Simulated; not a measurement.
# Bands, cutoff and cost in G0W0 for SnTe (puckered monolayer (GeS type))

Aim: see how the G0W0 gap of SnTe (puckered monolayer (GeS type)) on PBE moves with empty bands and screening cutoff, and what each rung costs.

Program: an electronic-structure code. Level of theory: G0W0 on PBE, plane waves, PAW. Results are calculated unless marked as measured.

### 1. Set-up

The cell holds 4 atoms: 2 Sn and 2 Te. Cell: a = 4.559 Å, b = 4.562 Å, c = 29.500 Å, α = 90.0°, β = 90.0°, γ = 90.0°. Vacuum lies along c.

The structure was relaxed with PBE. The runs that relaxed it are not among those shown. Spin-orbit coupling is left out unless a step names it. The default PAW set here is soft_2. Its files were made with PBE. The Coulomb interaction is cut off across the vacuum.

### 2. 264 empty bands, screening to 33 eV

Now the one-shot GW correction: screening in the RPA, then the self-energy of the levels asked for.

Contents of input.yaml:

```yaml
crystal:
  lattice:
    - [4.5594486497, 0.0, 0.0]
    - [0.0, 4.5616783254, 0.0]
    - [0.0, 0.0, 29.5]
  atoms:
    - { symbol: Sn, position: [0.0553144511, 0.0, 0.5452180727] }
    - { symbol: Te, position: [0.5446855489, 0.5, 0.5535172982] }
    - { symbol: Sn, position: [0.5553144511, 0.5, 0.4547819273] }
    - { symbol: Te, position: [0.0446855489, 0.0, 0.4464827018] }
  periodic: [true, true, false]
kpoints:
  mp_grid: { grid: [6, 6, 1] }
hamiltonian:
  xc: pbe
scf:
  occupations: { method: fixed }
gw:
  n_empty_bands: 264
  ecut_chi: 33.0
  qp_bands: [v2, c2]
  qp_kpoints: band_edges
  screening: { model: contour_deformation }
```

Launch:

```sh
$ dft run input.yaml --threads 3 --pin off --max-ram 92160MiB --backend cuda --events-out ev --progress --plain --runs-dir out --devices 1 --max-vram 13GiB
```

Numbers of over 12 decimals in the logs are rounded to 6 here.

What it wrote:

```text
GPUs: using 1 of 1 available (devices: 1).
Engine: dft, x86_64-unknown-linux-gnu
Pseudopotentials: kind: paw
Pseudopotential: Sn, paw, valence charge 14, recommended cutoff 420 eV (normal), Sn.paw
Pseudopotential: Te, paw, valence charge 16, recommended cutoff 420 eV (normal), Te.paw
Functional definition: PBE
  parameter kappa = 0.804
  parameter beta = 0.066725
  exchange = pbe_x(kappa = kappa, mu = beta*pi^2/3)
  correlation = pbe_c(beta = beta)
device memory: the entry about to start is reckoned to put 4.6 GiB on a device that reports 46.6 GiB free (of which the cap on the GPU budget leaves the run 13.0 GiB)
GPU FFT provider: cuFFT
GPU libraries: cuBLAS 13.8.2, cuFFT 12.4.0, cuSOLVER 12.3.4
Crystal: 4 atoms, lattice volume = 613.563 Å³
Basis set: ecut = 420 eV, 11979 PW (Γ)
Bands: 36, of which v1, the nominal top of the filled ones, is band 30 counted from 1 (29 counted from 0)
Symmetry: 4 space group operations
Space group: Pmn21 (ITA 31), of the structure as read, at distance tolerance 8.5e-5 Å
k-points: 16 of 36 (time reversal used)
Non-local potential: Sn, projectors of the file, l = 0: 2, l = 1: 2, l = 2: 2, l = 3: 2
Non-local potential: Te, projectors of the file, l = 0: 2, l = 1: 2, l = 2: 2, l = 3: 2
PAW form: soft (Blöchl's): semilocal exchange-correlation on the pseudo side does not see the compensation charge
PAW one-centre angular grid: Sn, 590 points (default); XC on 64 Gauss nodes
PAW one-centre angular grid: Te, 590 points (default); XC on 64 Gauss nodes
Initial density: superposition of atomic densities (neutral atoms: chi_scale 0, normalization atom), corrected by the library's trained network
Initial wavefunctions: pseudopotential atomic-orbital guess
GPU buffer pool allocated for 204800 grid points (all kernels)
GPU transforms: local potential and band sums: pruned to the plane-wave sphere, on 32×32×200
Functional: x = pbe(κ = 0.804, μ = 0.219515), c = pbe(β = 0.066725)
SCF iter   1: F=—  HF=-26009.247339 eV  |F-HF|=—  |Δ(HF+E_count)|=         —  Δρ=7.32e-4  dr2=2.88e-2  ethr=1.77e-3  ⟨swp⟩=7.8  Hψ=2549  notcnv=0  defer=55
preconditioner: auto → Resta (q_TF=auto, 1.852 Å⁻¹)  ε∞=1.8  [insulator: Δε(μ)=1.202 eV  Ē_g=7.565 eV  n_scr=60 (ndim 8)  ℏωp=6.7 eV  f_vac=0.748  ε∞_Penn≈1.8  vacuum switching on, ρ_ref=4.2e-3 e/Å³]
SCF iter   2: F=—  HF=-26009.238508 eV  |F-HF|=—  |Δ(HF+E_count)|=   8.83e-3  Δρ=4.61e-4  dr2=2.56e-3  ethr=4.80e-5  ⟨swp⟩=5.1  Hψ=1573  notcnv=0  defer=65
SCF iter   3: F=—  HF=-26009.238369 eV  |F-HF|=—  |Δ(HF+E_count)|=   1.39e-4  Δρ=1.79e-4  dr2=7.27e-4  ethr=4.27e-6  ⟨swp⟩=3.8  Hψ=1284  notcnv=0  defer=65
SCF iter   4: F=—  HF=-26009.238502 eV  |F-HF|=—  |Δ(HF+E_count)|=   1.33e-4  Δρ=6.12e-5  dr2=6.05e-5  ethr=1.21e-6  ⟨swp⟩=3.0  Hψ=827  notcnv=0  defer=65
SCF iter   5: F=—  HF=-26009.238501 eV  |F-HF|=—  |Δ(HF+E_count)|=   1.32e-6  Δρ=2.28e-5  dr2=4.76e-6  ethr=1.01e-7  ⟨swp⟩=3.4  Hψ=972  notcnv=0  defer=64
SCF iter   6: F=—  HF=-26009.238504 eV  |F-HF|=—  |Δ(HF+E_count)|=   2.88e-6  Δρ=6.47e-6  dr2=3.41e-7  ethr=7.93e-9  ⟨swp⟩=3.8  Hψ=1228  notcnv=0  defer=64
SCF iter   7: F=-26009.238504 eV  HF=-26009.238504 eV  |F-HF|=1.86e-8  |Δ(HF+E_count)|=   1.58e-7  Δρ=1.84e-6  dr2=1.78e-8  ethr=1.67e-10  ⟨swp⟩=20.4  Hψ=3130  notcnv=0
SCF 1 converged in 7 iterations: F = -26009.238504 eV  dr2 = 1.78e-8
  greatest PAW one-centre occupation: 0.998 electrons in one spin orbital (limit 2), on the Te atom at site 1 (counted from 0), in its partial waves of l = 2
device memory: the entry about to start is reckoned to put 6.0 GiB (of the 6.1 GiB reckoned in all, the device holds 0.2 GiB already) on a device that reports 47.4 GiB free (of which the cap on the GPU budget leaves the run 12.9 GiB)
NSCF: frozen V_eff on 16 k-points
the band table was solved once the SCF had ended and its energy, with any forces and stress, was formed, with the checks that follow a solve (3188 applications of the Hamiltonian). They found nothing against the state; the energy, forces and stress were not computed again (output.eigenvalues in the input reference)
device memory: the entry about to start is reckoned to put 7.1 GiB on a device that reports 51.3 GiB free (of which the cap on the GPU budget leaves the run 13.0 GiB)
NSCF: frozen V_eff on 16 k-points
G₀W₀ screening: q 1/16
[... further progress lines ...]
SCF converged after 7 iterations
Free energy (F): -26009.238504 eV
Harris-Foulkes:  -26009.238504 eV  (|F-HF|=1.86e-8)
Internal energy: -26009.238504 eV  (E = F + TS)
E sigma→0 (E₀):  -26009.238504 eV
Fermi energy:    -4.388272 eV
--- Per-component energies (eV) ---
  E_band       = -1509.027261
  E_kinetic    = 729.842907
  E_local      = -92049.776241  (includes V_loc(G=0)·N_el)
  E_nonlocal   = -686.117261
  E_hartree    = 46178.577730
  E_xc         = -1013.787868
  E_vxc        = -399.511461  (∫ρ·V_xc dr)
  E_paw        = -17591.196867  (= ΣΔE_a)
  E_vpaw       = -1460.630549  (= ΣTr[D̂ρ^β])
  E_aug_tail   = -0.000388  (compensation charges beyond the density's cutoff)
  E_ewald      = 38423.219483
  E_smearing   = -0.000000  (= −TS)
  E_closure    = -0.000000  (closes the sum)
  Σ components = -26009.238504   (vs F -26009.238504, Δ=0.00e0)
--- Band table (eV; the first three rows and the last of 16) ---
  k-point 0: bands = [... 26 lower, -7.1250, -5.9948, -5.9820, -5.2024, -2.7610, -1.2147 (-1.2147°), -0.5718 (-0.5718°), -0.5496 (-0.5530°), ... 2 higher]
  k-point 1: bands = [... 26 lower, -6.7451, -5.8175, -5.3772, -5.2781, -2.8263, -1.5538 (-1.5538°), -1.5081 (-1.5081°), -0.8410 (-0.8410°), ... 2 higher]
  k-point 2: bands = [... 26 lower, -6.2059, -5.4543, -5.3842, -4.3889, -3.0252, -2.8516, -2.7210, -2.0136, ... 2 higher]
  k-point 15: bands = [... 26 lower, -7.5032, -7.5032, -6.0716, -6.0716, -1.4077, -1.4077, -0.7060, -0.7060, ... 2 higher]
  ° read free of the cell's end (the report's vacuum.weakly_bound_levels)
--- G₀W₀: contour deformation, 6 samples at zero and on the imaginary axis and 1 off it, 36 q-points, 264 empty bands' worth ---
  eigenvalues of the whole cell's RPA ε∞ on this k-mesh (on a slab, of 1 + 4πα/V) = 1.1900, 9.7829, 9.8308; static W/v taken at q = 0 is 0.301669
  gw.qp_kpoints: band_edges: 11 of 16 stored k-points solved, in 1 pass; an edge of the gap read off the rows below is read off those points alone
    valence top: of the k-points left out ik 13 came nearest to being solved in a further pass, in band 30 (counted from 1, as in the quasiparticle table): it holds the edge there only if its correction is more favourable than any solved in that band by at least 0.925 eV; those differ by 0.270 eV
    conduction bottom: of the k-points left out ik 13 came nearest to being solved in a further pass, in band 32 (counted from 1, as in the quasiparticle table): it holds the edge there only if its correction is more favourable than any solved in that band by at least 0.453 eV; those differ by 0.378 eV
    ik  band        ε_KS         Σx   Σc(E_QP)       V_xc       Z   E_QP_lin       E_QP  E_QP is
     0    29     -5.9820   -14.9281     2.0787   -12.8510  0.6705    -5.9804    -5.9804  root
     0    30     -5.2024   -14.9063     1.7367   -13.1533  0.6890    -5.2187    -5.2187  root
     0    31     -2.7610    -6.0461    -3.0756    -9.4336  0.7087    -2.4437    -2.4490  root
     0    32     -1.2147    -4.9930    -3.5856    -8.6774  0.7128    -1.1156    -1.1159  root
     1    29     -5.3772   -14.6034     1.4224   -13.2640  0.6781    -5.2947    -5.2941  root
     1    30     -5.2781   -14.9395     1.7339   -13.1910  0.6869    -5.2928    -5.2928  root
     1    31     -2.8263    -5.8529    -3.0943    -9.2465  0.7109    -2.5223    -2.5270  root
     1    32     -1.5538    -8.2695    -3.5554   -12.3013  0.6857    -1.0609    -1.0774  root
     2    29     -5.3842   -13.8971     1.2088   -12.7145  0.6823    -5.3581    -5.3580  root
     2    30     -4.3889   -14.1670     0.6123   -13.7353  0.7053    -4.2096    -4.2084  root
     2    31     -3.0252    -8.5336    -2.7728   -11.7194  0.7094    -2.6038    -2.6123  root
     2    32     -2.8516    -8.3866    -2.8522   -11.6655  0.7030    -2.4153    -2.4250  root
     3    29     -4.5715   -13.0879     0.3326   -12.8842  0.7065    -4.4432    -4.4426  root
     3    30     -4.5715   -13.0879     0.3326   -12.8842  0.7065    -4.4432    -4.4426  root
     3    31     -3.0698    -8.8316    -2.5964   -11.8580  0.7056    -2.6306    -2.6399  root
     3    32     -3.0698    -8.8316    -2.5964   -11.8580  0.7056    -2.6306    -2.6399  root
     4    29     -5.3729   -14.6026     1.4224   -13.2633  0.6781    -5.2905    -5.2899  root
     4    30     -5.2788   -14.9395     1.7341   -13.1907  0.6869    -5.2935    -5.2935  root
     4    31     -2.8248    -5.8528    -3.0944    -9.2465  0.7109    -2.5208    -2.5256  root
     4    32     -1.5498    -8.2267    -3.5720   -12.2717  0.6830    -1.0627    -1.0768  root
     5    29     -5.1294   -14.5798     1.3540   -13.2797  0.6898    -5.0756    -5.0754  root
     5    30     -4.6039   -14.9703     1.0974   -14.0217  0.7007    -4.4560    -4.4551  root
     5    31     -2.9663    -8.3292    -2.8917   -11.6520  0.7054    -2.5254    -2.5351  root
     5    32     -2.8003    -5.9371    -3.1185    -9.3646  0.7109    -2.4862    -2.4913  root
[...]
12    29     -4.5759   -13.0726     0.3236   -12.8786  0.7065    -4.4469    -4.4463  root
    12    30     -4.5759   -13.0726     0.3236   -12.8786  0.7065    -4.4469    -4.4463  root
    12    31     -3.0707    -8.7528    -2.6203   -11.8045  0.7051    -2.6298    -2.6392  root
    12    32     -3.0707    -8.7528    -2.6203   -11.8045  0.7051    -2.6298    -2.6392  root
    15    29     -6.0716   -14.6398     1.9839   -12.5670  0.6734    -6.1611    -6.1606  root
    15    30     -6.0716   -14.6398     1.9839   -12.5670  0.6734    -6.1611    -6.1606  root
    15    31     -1.4077    -7.1114    -3.5228   -11.0881  0.6781    -0.9399    -0.9538  root
    15    32     -1.4077    -7.1114    -3.5228   -11.0881  0.6781    -0.9399    -0.9538  root
```

Run time: 53 s. Hardware: 1 × NVIDIA H100 80GB HBM3 (shared by 6 runs) with 3 threads of AMD EPYC 7R13 (Zen 3), shared host; peak memory 2.3 GiB; 78 s of CPU time.

The column dr2 measures how far the density is from self-consistency, as an energy; F and HF (Harris–Foulkes) agree once it is small.

This step gave:

- bands summed: 294
- plane waves in the screening matrix: 247
- q-points in the mesh: 36
- G0W0 gap on the mesh: 1.455 eV
- k of the valence top: 0.3333, 0, 0
- k of the conduction bottom: 0.3333, 0.1667, 0
- starting gap on the mesh: 1.211 eV
- Z at the valence top: 0.7053
- Z at the conduction bottom: 0.7081
- least direct G0W0 gap on the computed points: 1.582 eV

The gap on the mesh goes from 1.21 eV to 1.45 eV, a correction of +0.24 eV. Between the two edge states, bare exchange in place of the xc potential would open the gap by 3.64 eV, and correlation takes back 3.39 eV.

### 3. 747 empty bands, screening to 66 eV

Bands and screening cutoff are moved together, since each hides the error of the other.

input.yaml, as its differences from that of step 2:

```diff
@@ -18,4 +18,4 @@
 gw:
-  n_empty_bands: 264
-  ecut_chi: 33.0
+  n_empty_bands: 747
+  ecut_chi: 66.0
   qp_bands: [v2, c2]
```

What it wrote:

```text
GPUs: using 1 of 1 available (devices: 1).
[...]
GPU FFT provider: cuFFT
GPU libraries: cuBLAS 13.8.2, cuFFT 12.4.0, cuSOLVER 12.3.4
Crystal: 4 atoms, lattice volume = 613.563 Å³
Basis set: ecut = 420 eV, 11979 PW (Γ)
Bands: 36, of which v1, the nominal top of the filled ones, is band 30 counted from 1 (29 counted from 0)
Symmetry: 4 space group operations
[...]
k-points: 16 of 36 (time reversal used)
[...]
GPU buffer pool allocated for 204800 grid points (all kernels)
[...]
SCF iter   1: F=—  HF=-26009.247339 eV  |F-HF|=—  |Δ(HF+E_count)|=         —  Δρ=7.32e-4  dr2=2.88e-2  ethr=1.77e-3  ⟨swp⟩=7.8  Hψ=2549  notcnv=0  defer=55
[...]
SCF iter   7: F=-26009.238504 eV  HF=-26009.238504 eV  |F-HF|=1.86e-8  |Δ(HF+E_count)|=   1.58e-7  Δρ=1.84e-6  dr2=1.78e-8  ethr=1.67e-10  ⟨swp⟩=20.4  Hψ=3130  notcnv=0
SCF 1 converged in 7 iterations: F = -26009.238504 eV  dr2 = 1.78e-8
[...]
NSCF: frozen V_eff on 16 k-points
[...]
WARN: eigensolver did not converge (k=3): 2 band(s) unlocked after 6 eigensolves, warm-restarted (20 sweeps on the last) at ethr=1.18e-11 eV (storage-precision floor; scheduled 1.00e-12 eV) (lowest unlocked band 780, counted from 0; max residual 3.59e-4 eV among the unlocked bands, 3.59e-4 eV over every band; other slots of this pass that fall short are told together in one closing line; warning suppressed until the next SCF loop or pass starts)
G₀W₀ screening: q 1/16
[... further progress lines ...]
SCF converged after 7 iterations
Free energy (F): -26009.238504 eV
[...]
bands read: the sum over 777 bands ends inside a degenerate multiplet in 7 slots, whose members it reads at an even weight; the widest, k=3: bands 777 to 778 (counted from 1) at 1/2 each
[...]
0    29     -5.9820   -14.9281     1.7818   -12.8510  0.6643    -6.2830    -6.2772  root
     0    30     -5.2024   -14.9063     1.4226   -13.1533  0.6841    -5.5386    -5.5327  root
     0    31     -2.7610    -6.0461    -3.2775    -9.4336  0.7070    -2.6503    -2.6509  root
     0    32     -1.2147    -4.9930    -3.7173    -8.6774  0.7139    -1.2476    -1.2476  root
     1    29     -5.3772   -14.6034     1.0948   -13.2640  0.6749    -5.6253    -5.6217  root
     1    30     -5.2781   -14.9395     1.4171   -13.1910  0.6823    -5.6158    -5.6095  root
     1    31     -2.8263    -5.8529    -3.2840    -9.2465  0.7094    -2.7161    -2.7167  root
     1    32     -1.5538    -8.2695    -3.8533   -12.3013  0.6761    -1.3729    -1.3753  root
[...]
3    29     -4.5715   -13.0879    -0.0019   -12.8842  0.7033    -4.7787    -4.7770  root *
     3    30     -4.5715   -13.0879    -0.0019   -12.8842  0.7033    -4.7787    -4.7770  root *
     3    31     -3.0698    -8.8316    -2.8879   -11.8580  0.7023    -2.9306    -2.9314  root *
     3    32     -3.0698    -8.8316    -2.8879   -11.8580  0.7023    -2.9306    -2.9314  root *
[...]
15    29     -6.0716   -14.6398     1.6916   -12.5670  0.6698    -6.4626    -6.4528  root
    15    30     -6.0716   -14.6398     1.6916   -12.5670  0.6698    -6.4626    -6.4528  root
    15    31     -1.4077    -7.1114    -3.7597   -11.0881  0.6738    -1.1889    -1.1907  root
    15    32     -1.4077    -7.1114    -3.7597   -11.0881  0.6738    -1.1889    -1.1907  root
[key lines of the parts left out:]
Fermi energy:    -4.388272 eV
```

Wall time 2.1 min (1 × NVIDIA H100 80GB HBM3 (shared by 6 runs) with 3 threads); peak memory 5.2 GiB; 3.4 min of CPU time.

This step gave:

* bands summed: 777
* plane waves in the screening matrix: 731
* q-points in the mesh: 36
* G0W0 gap on the mesh: 1.551 eV
* k of the valence top: 0.3333, 0, 0
* k of the conduction bottom: 0.3333, 0.1667, 0
* starting gap on the mesh: 1.211 eV
* Z at the valence top: 0.7011
* Z at the conduction bottom: 0.7055
* least direct G0W0 gap on the computed points: 1.681 eV

Against the run with 6×6×1 mesh, 264 empty bands, screening to 33 eV, the gap moves by +0.10 eV.

### 4. 1607 empty bands, screening to 110 eV

input.yaml, as its differences from that of step 3:

```diff
@@ -17,5 +17,6 @@
   occupations: { method: fixed }
+  convergence: { dr2_threshold: 1.0e-10 }
 gw:
-  n_empty_bands: 747
-  ecut_chi: 66.0
+  n_empty_bands: 1607
+  ecut_chi: 110.0
   qp_bands: [v2, c2]
```

What it wrote:

```text
GPUs: using 1 of 1 available (devices: 1).
[...]
GPU FFT provider: cuFFT
GPU libraries: cuBLAS 13.8.2, cuFFT 12.4.0, cuSOLVER 12.3.4
Crystal: 4 atoms, lattice volume = 613.563 Å³
Basis set: ecut = 420 eV, 11979 PW (Γ)
Bands: 36, of which v1, the nominal top of the filled ones, is band 30 counted from 1 (29 counted from 0)
Symmetry: 4 space group operations
[...]
k-points: 16 of 36 (time reversal used)
[...]
1    32     -1.5539    -8.2694    -4.0098   -12.3012  0.6748    -1.5319    -1.5319  root
[...]
15    29     -6.0717   -14.6399     1.5378   -12.5670  0.6684    -6.6264    -6.6068  root
    15    30     -6.0717   -14.6399     1.5378   -12.5670  0.6684    -6.6264    -6.6068  root
    15    31     -1.4078    -7.1114    -3.8979   -11.0882  0.6726    -1.3285    -1.3290  root
    15    32     -1.4078    -7.1114    -3.8979   -11.0882  0.6726    -1.3285    -1.3290  root
[key lines of the parts left out:]
SCF converged after 9 iterations
Free energy (F): -26009.238504 eV
Fermi energy:    -4.388393 eV
```

Elapsed: 5.3 min, on 1 × NVIDIA H100 80GB HBM3 (shared by 6 runs) with 3 threads; peak memory 12 GiB; 8.3 min of CPU time.

Numbers from this step:

| Item | Value |
| --- | --- |
| bands summed | 1637 |
| plane waves in the screening matrix | 1591 |
| G0W0 gap on the mesh | 1.605 eV |
| k of the valence top | 0.3333, 0, 0 |
| k of the conduction bottom | 0.3333, 0.1667, 0 |
| starting gap on the mesh | 1.211 eV |
| least direct G0W0 gap on the computed points | 1.731 eV |

Against the run with 6×6×1 mesh, 747 empty bands, screening to 66 eV, the gap moves by +0.05 eV.

(Continued in part 2 of 2.)

[Paths, hosts, dates, memory and timing lines, banners, echoed tables and standing remarks are left out of the program output.]

[Logs are printed without paths, hosts, clocks, repeated set-up lines and the standing remarks that a program may print on its own settings, such as how far it seeks lower states.]

[Runs of the session that timed out or met a known fault of the program may be left out.]

[Cells called generated may have been cut or substituted from an entry of the Crystallography Open Database or the Materials Project.]

[Hosts, paths, dates, database ids (printed as entryN), source tags and the programs' standing remarks are cut or masked in the printed files.]
